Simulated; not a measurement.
Entries from a set of simulations; values are calculated unless marked as measured.

```json
{"subject": "Simulated STM of Ta(110)-(2x1) missing row", "lattice_ang": [[5.7331, 0.0, 0.0], [0.9555, 2.7026, 0.0], [0.0, 0.0, 24.0216]], "atoms": [["Ta", 0.0, 0.0, 0.3538], ["Ta", 0.5, 0.0, 0.3538], ["Ta", 0.25, 0.5, 0.4513], ["Ta", 0.75, 0.5, 0.4513], ["Ta", 0.9943, 0.0459, 0.5495], ["Ta", 0.5057, 0.9541, 0.5495], ["Ta", 0.25, 0.5, 0.6328]], "method": "plane-wave DFT, PBE, built-in PAW; Tersoff-Hamann images (and 4 further levels or steps)", "program": "unnamed code", "settings_of_one_run": "cutoff 420 eV, 12×22×1 k-mesh, Fermi-Dirac occupations, smearing width 0.05 eV, surface Ta(110)-(2x1) missing row, biases (-0.1, -0.5, -1, 0.1, 0.5, 1) V, heights (3.5) Å", "cost": "6 runs, 6.8 min in all on 4 threads of AMD EPYC 9R45, shared host (the runs of this entry)", "notes": "The program’s warnings: xc potential rough in thin density. Windows of 0.1 eV or less hold few states of the mesh, so their images are sensitive to sampling. The in-plane cell was held at the value typed in, not relaxed.", "results": {"work_function": "3.76 eV", "filled_states_sample_bias_minus_0p1_v_setpoint_the_mean_density_at_3p5_a": "corrugation 0.88 Å, highest 1.4 Å off the nearest upper atom (Ta)", "filled_states_sample_bias_minus_0p5_v_setpoint_the_mean_density_at_3p5_a": "corrugation 0.72 Å, highest over Ta", "filled_states_sample_bias_minus_1_v_setpoint_the_mean_density_at_3p5_a": "corrugation 0.72 Å, highest over Ta", "empty_states_sample_bias_plus_0p1_v_setpoint_the_mean_density_at_3p5_a": "corrugation 1.0 Å, highest 1.4 Å off the nearest upper atom (Ta)", "empty_states_sample_bias_plus_0p5_v_setpoint_the_mean_density_at_3p5_a": "corrugation 1.0 Å, highest 1.4 Å off the nearest upper atom (Ta)", "empty_states_sample_bias_plus_1_v_setpoint_the_mean_density_at_3p5_a": "corrugation 1.2 Å, highest 1.4 Å off the nearest upper atom (Ta)"}}
```

[Logs are printed without paths, hosts, clocks, repeated set-up lines and the standing remarks that a program may print on its own settings, such as how far it seeks lower states.]

[Hosts, paths, dates, database ids (printed as entryN), source tags and the programs' standing remarks are cut or masked in the printed files.]
